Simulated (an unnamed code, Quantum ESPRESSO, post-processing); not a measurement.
# 1T-SrI2, 1 layer in an electric field, part 5 of 6

Aim: how 1T-SrI2, 1 layer screens a field along its normal, and what the field does to its bands.

Quantum ESPRESSO 7.5; plane-wave DFT, PBE, GBRV ultrasoft pseudopotentials; geometry and cross-check by the unnamed code with PAW datasets.

So far. Step 13 (Band structure: field 0.4 V/Å): Upper empty bands that drop with the field can be states of the vacuum, held by the sawtooth; they depend on the cell's width. Step 13 (Band structure: field 0.4 V/Å): Along this path the valence top lies at Γ and the conduction bottom at M.

### Step 14. Valence density

plot_num = 0 writes the valence density.

File f0.rho.in:

```
&inputpp
  prefix = 'f0'
  outdir = './out'
  filplot = 'f0.rho.dat'
  plot_num = 0
/
```

The run is started by

```sh
$ OMP_NUM_THREADS=1 mpirun -n 4 pp.x -in f0.rho.in > f0.rho.out
```

Numbers of over 12 decimals in the logs are rounded to 6 here.

Output:

```text
[banner, memory and clock lines left out]
Program POST-PROC v.7.5 starts

          URL

     ./out/f0.save/

     IMPORTANT: XC functional enforced from input :
     Exchange-correlation= PBE
                           (   1   4   3   4   0   0   0)
     Any further DFT definition will be discarded
     Please, verify this is what you really want

     Check: negative core charge=   -0.000002

     negative rho (up, down):  6.561E-02 0.000E+00

     Adding external electric field

     Computed dipole along edir(3) :
        Dipole                0.0000 Ry au,          0.0000 Debye
        Dipole field          0.0000 Ry au,

        Potential amp.       -0.0000 Ry
        Total length         37.9379 bohr

     Calling punch_plot, plot_num =   0
     Writing data to file  f0.rho.dat
     Message from routine chdens:
     namelist plot not found or invalid, exiting
```

Hardware: 4 MPI ranks of Arm Neoverse V2, shared host.

This step gave:

```
electrons by integration : 24.00 e
```

Mean over planes. Valence density, planar mean against z:

z (Å), valence density, planar mean (e/Å³) and a bar:
```
      4.5      0.000 
      5.0      0.000 
      5.5      0.000 
      6.0      0.001 
      6.5      0.003 
      7.0      0.014 #
      7.5      0.058 ######
      8.0      0.143 ##############
      8.5      0.178 #################
      9.0      0.177 #################
      9.5      0.184 ##################
     10.0      0.302 #############################
     10.5      0.309 ##############################
     11.0      0.273 ###########################
     11.5      0.183 ##################
     12.0      0.180 #################
     12.5      0.168 ################
     13.0      0.131 #############
     13.5      0.046 ####
     14.0      0.011 #
     14.5      0.003 
     15.0      0.001 
     15.5      0.000 
     16.0      0.000
```

Valence density in the ca plane at fractional y = 0.000, with atoms of Sr within 0.2 Å of it. It is the smooth field of the valence electrons, not physical close to the nuclei.

Ten steps, logarithmic in the rise over the least value, from '0' (-0.3 e/Å³) to '9' (2.5 e/Å³), each cell a mean:
```
55555555555555555555567999976555555555555555
55555555555555555555556899865555555555555555
55555555555555555555555677665555555555555555
55555555555555555555555555555555555555555555
55555555555555555556655555555665555555555555
55555555555555555566665555556666555555555555
55555555555555555566665555556666555555555555
55555555555555555556665555556665555555555555
55555555555555555555555555555555555555555555
55555555555555555555555666655555555555555555
55555555555555555555556788765555555555555555
55555555555555555555557999976555555555555555
55555555555555555555568930986555555555555555
```
Columns run along c (16.0 Å, from fractional 0.07 to 0.84 of the cell), rows up along a (4.8 Å). Atoms in or near the plane, at fractional coordinates: Sr at (0.50, 0.00).

The density integrates to 24.000 electrons, as the 24 of the input ask.

### Step 15. Valence density

File f2.rho.in:

```
&inputpp
  prefix = 'f2'
  outdir = './out'
  filplot = 'f2.rho.dat'
  plot_num = 0
/
```

The run is started by

```sh
$ OMP_NUM_THREADS=1 mpirun -n 4 pp.x -in f2.rho.in > f2.rho.out
```

### Step 16. Charge moved by a field of 0.2 V/Å

Numbers from this step:

* largest charge moved across a plane: 9.41e-4 e/Å²
* dipole step: -0.9869 eV

The planar mean by z:

z (Å), planar mean (e/Å³) and a bar from the least value:
```
      2.5    0.00000 ###############
      3.0    0.00000 ###############
      3.5    0.00000 ###############
      4.0    0.00000 ###############
      4.5    0.00000 ###############
      5.0    0.00001 ###############
      5.5    0.00002 ###############
      6.0    0.00007 #################
      6.5    0.00018 ###################
      7.0    0.00041 #########################
      7.5    0.00062 ##############################
      8.0    0.00039 ########################
      8.5    0.00018 ###################
      9.0   -0.00003 ##############
      9.5   -0.00018 ##########
     10.0   -0.00020 ##########
     10.5    0.00003 ###############
     11.0    0.00023 ####################
     11.5    0.00014 ##################
     12.0    0.00000 ###############
     12.5   -0.00021 ##########
     13.0   -0.00048 ###
     13.5   -0.00061 
     14.0   -0.00035 ######
     14.5   -0.00014 ###########
     15.0   -0.00005 ##############
     15.5   -0.00002 ##############
     16.0   -0.00001 ###############
     16.5    0.00000 ###############
     17.0    0.00000 ###############
     17.5    0.00000 ###############
     18.0    0.00000 ###############
```

The running integral, electrons below z by z:

```tsv
z (Å)	running integral, electrons below z (e/Å²)
3.0	3.7e-8
3.5	1.2e-7
4.0	3.8e-7
4.5	1.2e-6
5.0	3.9e-6
5.5	1.2e-5
6.0	3.7e-5
6.5	1.0e-4
7.0	2.6e-4
7.5	5.4e-4
8.0	8.0e-4
8.5	9.2e-4
9.0	9.4e-4
9.5	8.8e-4
10.0	7.7e-4
10.5	7.4e-4
11.0	8.2e-4
11.5	9.2e-4
12.0	9.4e-4
12.5	8.7e-4
13.0	7.0e-4
13.5	4.0e-4
14.0	1.7e-4
14.5	6.1e-5
15.0	2.0e-5
15.5	6.2e-6
16.0	1.8e-6
16.5	5.2e-7
17.0	1.5e-7
17.5	4.2e-8
```

### Step 17. Polarisability from the dipole between 0 and 0.1 V/A

Numbers from this step:

```
change of slope in the vacuum : 0.10000 eV/Å
polarisability a cell         : 7.948 Å³
sheet polarisability 4πα/A    : 4.933 Å
```

The change of the potential energy, second field less first by z:

```tsv
z (Å)	change of the potential energy, second field less first (eV)
0	-0.399
1	-0.698
2	-0.598
3	-0.498
4	-0.398
5	-0.298
6	-0.200
7	-0.109
8	-0.0542
9	-0.0348
10	-0.0146
11	0.0170
12	0.0359
13	0.0570
14	0.117
15	0.209
16	0.308
17	0.408
18	0.508
19	0.608
20	0.708
```

### Step 18. Dipole against field

The dipole along the normal, dipole moment by applied field:

```tsv
applied field (V/Å)	dipole along the normal, dipole moment (e·Å)
0.000	0
0.100	0.0552
0.200	0.110
0.400	0.221
```

### Step 19. Cross-check with the unnamed code: field 0.1 V/Å

As a check, the same structure is run in the unnamed code.

Level of this step: plane-wave DFT, PBE, unnamed-code PAW (unnamed code).

File input.yaml:

```yaml
crystal:
  lattice:
    - [4.8349868152, 0.0, 0.0]
    - [-2.4174934076, 4.1872214089, 0.0]
    - [0.0, 0.0, 20.9123622117]
  atoms:
    - { symbol: I, position: [0.6666666667, 0.3333333333, 0.414486426] }
    - { symbol: Sr, position: [0.0, 0.0, 0.5000000293] }
    - { symbol: I, position: [0.3333333333, 0.6666666667, 0.5855135448] }
kpoints:
  mp_grid: { grid: [6, 6, 1] }
hamiltonian:
  xc: pbe
scf:
  occupations: { method: fermi_dirac, width: 0.054 }
  convergence: { dr2_threshold: 1.0e-09 }
efield:
  axis: 3
  dipole_correction: true
  ramp_position: 0.97
  ramp_width: 0.04
  amplitude: 0.1
output:
  write_potential: true
  write_density: true
  volumetric_format: npy
```

The run is started by

```sh
$ dft run input.yaml --threads 4 --pin off --max-ram 8192MiB --backend cpu --events-out ev --progress --plain --runs-dir out
```

Output:

```text
[...]
Crystal: 3 atoms, lattice volume = 423.374 Å³
Basis set: ecut = 420 eV, 8145 PW (Γ)
Bands: 27, of which v1, the nominal top of the filled ones, is band 22 counted from 1 (21 counted from 0)
Symmetry: 6 space group operations
k-points: 7 of 36 (time reversal used)
[...]
SCF iter  10: F=-18575.222899 eV  HF=-18575.222899 eV  |F-HF|=4.37e-11  |Δ(HF+E_count)|=   3.80e-9  Δρ=1.65e-7  dr2=1.25e-10  ethr=2.27e-12  p=0.055 e·Å  D=2.36e-2 V/Å  ΔV_dip=-0.49 eV  dr2_dipole=2.31e-14  V_vac-E_F(+/−)=5.36/3.92 eV  ⟨swp⟩=6.3  Hψ=646  notcnv=0
SCF 1 converged in 10 iterations: F = -18575.222899 eV  dr2 = 1.25e-10
[...]
SCF converged after 10 iterations
Free energy (F): -18575.222899 eV
[...]
Internal energy: -18575.222899 eV  (E = F + TS)
E sigma→0 (E₀):  -18575.222899 eV
Fermi energy:    -1.376755 eV
Dipole field:    D = 0.023586 V/Å  (p = 0.055185 e·Å, saw-weighted, corrected)
Work function:   not extracted (applied field tilts the vacuum); planar V_es + V_field profile in the machine report
[...]
--- Band table (eV; the first three rows and the last of 7) ---
  k-point 0: bands = [... 18 lower, -4.2138, -3.6852, -3.5793, -3.5793, 0.9511, 1.5824, 1.5824, 2.0008, ... 1 higher]
  k-point 1: bands = [... 18 lower, -4.2022, -3.9543, -3.6907, -3.5928, 1.2118, 1.6973, 1.8755, 2.0350, ... 1 higher]
  k-point 2: bands = [... 18 lower, -4.2173, -4.1727, -3.9005, -3.7164, 0.9067, 2.2313, 2.4849, 2.5061, ... 1 higher]
  k-point 6: bands = [... 18 lower, -4.6427, -4.1530, -4.0447, -3.9821, 1.8396, 2.0338, 2.0362, 3.2370, ... 1 higher]
```

It took 3 s on 4 threads; peak memory 0.62 GiB.

Read from the output:

- free energy: -18575.2229 eV
- Fermi energy: -1.377 eV
- gap by band count: 4.348 eV
- dipole along the normal: 0.05518 e·Å

At 0.1 V/Å the unnamed code's dipole is 0.0552 e Å against 0.0552 from pw.x.

### Step 20. Cross-check with the unnamed code: field -0.1 V/Å

input.yaml, as its differences from the input of step 19:

```diff
@@ -21,3 +21,3 @@
   ramp_width: 0.04
-  amplitude: 0.1
+  amplitude: -0.1
 output:
```

Output:

```text
[...]
Crystal: 3 atoms, lattice volume = 423.374 Å³
Basis set: ecut = 420 eV, 8145 PW (Γ)
Bands: 27, of which v1, the nominal top of the filled ones, is band 22 counted from 1 (21 counted from 0)
Symmetry: 6 space group operations
k-points: 7 of 36 (time reversal used)
[...]
k-point 0: bands = [... 18 lower, -4.2458, -3.7171, -3.6113, -3.6113, 0.9192, 1.5504, 1.5504, 1.9692, ... 1 higher]
  k-point 1: bands = [... 18 lower, -4.2341, -3.9862, -3.7227, -3.6248, 1.1799, 1.6654, 1.8435, 2.0031, ... 1 higher]
  k-point 2: bands = [... 18 lower, -4.2493, -4.2046, -3.9325, -3.7483, 0.8747, 2.1994, 2.4530, 2.4742, ... 1 higher]
  k-point 6: bands = [... 18 lower, -4.6747, -4.1849, -4.0766, -4.0140, 1.8076, 2.0018, 2.0042, 3.2051, ... 1 higher]
[key lines of the parts left out:]
SCF converged after 10 iterations
Free energy (F): -18575.222900 eV
Fermi energy:    -1.408713 eV
Dipole field:    D = -0.023592 V/Å  (p = -0.055198 e·Å, saw-weighted, corrected)
```

Elapsed: 2.9 s, on 4 threads; peak memory 0.63 GiB.

Read from the output:

```
Fermi energy            : -1.409 eV
dipole along the normal : -0.05520 e·Å
```

### Step 21. Dipole against field, the unnamed code

Dipole along the normal, dipole moment against applied field:

```tsv
applied field (V/Å)	dipole along the normal, dipole moment (e·Å)
-0.1000	-0.0552
0.0000	-3.3e-6
0.1000	0.0552
```

[end of part 5 of 6]

[Logs are printed without paths, hosts, clocks, repeated set-up lines and the standing remarks that a program may print on its own settings, such as how far it seeks lower states.]

[Hosts, paths, dates, database ids (printed as entryN), source tags and the programs' standing remarks are cut or masked in the printed files.]

[Maps of the electrostatic potential energy from the unnamed code leave out the sawtooth potential of an applied field or a dipole correction, so their vacuum need not be flat; planar profiles and work functions include it.]
